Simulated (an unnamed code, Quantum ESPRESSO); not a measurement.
# ZnS (001), wurtzite: a film clamped to its substrate

A thin film takes the in-plane lattice of its substrate and is free along the normal. How do the free axis and the stress follow the misfit? The strained cell has c along the film normal; unstrained it is a = 3.7791 Å, b = 3.7791 Å, c = 6.2019 Å, α = 90.00°, β = 90.00°, γ = 120.00°, with 4 atoms.

Calculated with Quantum ESPRESSO 7.5, PBEsol, GBRV 1.5 ultrasoft potentials, cutoff 680 eV, Fermi–Dirac smearing 0.02 eV, k-mesh 8×8×5, no spin polarisation, no spin-orbit coupling.

Relaxed positions at 0 %:

```csv
atom,x,y,z
Zn,0.3333,0.6667,0.0000
Zn,0.6667,0.3333,0.5000
S,0.6667,0.3333,0.1258
S,0.3333,0.6667,0.6258
```

| ε∥ (%) | a (Å) | c (Å) | ε⊥ (%) | σ (GPa, tension positive) |
| --- | --- | --- | --- | --- |
| −3 | 3.6657 | 6.3220 | 1.937 | −5.11 |
| −2 | 3.7035 | 6.2813 | 1.281 | −3.30 |
| −1 | 3.7413 | 6.2410 | 0.630 | −1.60 |
| 0 | 3.7791 | 6.2021 | 0.004 | −0.01 |
| 2 | 3.8546 | 6.1261 | −1.223 | 3.00 |
| 3 | 3.8924 | 6.0893 | −1.815 | 4.34 |

**Question.** Fit both responses and give the free strain and the stress at +1 %, a row left out above.

Least squares with y = y0 + y1 ε + y2 ε² (ε in %) gives ε⊥ = 0.002 + (−0.6254) ε + (0.0066) ε² and σ = 0.01 + (1.575) ε + (−0.043) ε² GPa. The linear terms put the ratio of free to applied strain at −0.625 and the biaxial modulus at 157 GPa.

At +1 % the free strain comes out as −0.617 %. The run itself gives −0.616 %, so the estimate misses by 0.001 %, a rounding's worth.

The stress comes out as 1.54 GPa. The run itself gives 1.56 GPa, so the estimate misses by 0.02 GPa; the fitted rows themselves lie up to 0.02 GPa off the law.

With c as the unique axis, zero normal stress gives ε⊥/ε∥ = −2C13/C33 for relaxed atoms, so 2C13/C33 is about 0.63.

The negative ε² term means that the crystal stiffens in compression and softens in tension.

The same fit over all rows at other levels or in other programs gives the strain ratio = −0.614 with PBEsol (unnamed code).

Wall times in the study that this comes from, which may hold more runs than are used here (PBEsol, ZnS, 4 atoms, k-mesh 8×8×5), on shared hosts:

| program | run | cutoff | hardware | runs | wall time |
| --- | --- | --- | --- | --- | --- |
| unnamed code | cell relaxation | 600 eV | 8 threads of Arm Neoverse N1 | 1 | 10 s |
| unnamed code | cell relaxation and bands | 600 eV | 8 threads of Arm Neoverse N1 | 7 | 11 to 19 s each |

[Logs are printed without paths, hosts, clocks, repeated set-up lines and the standing remarks that a program may print on its own settings, such as how far it seeks lower states.]
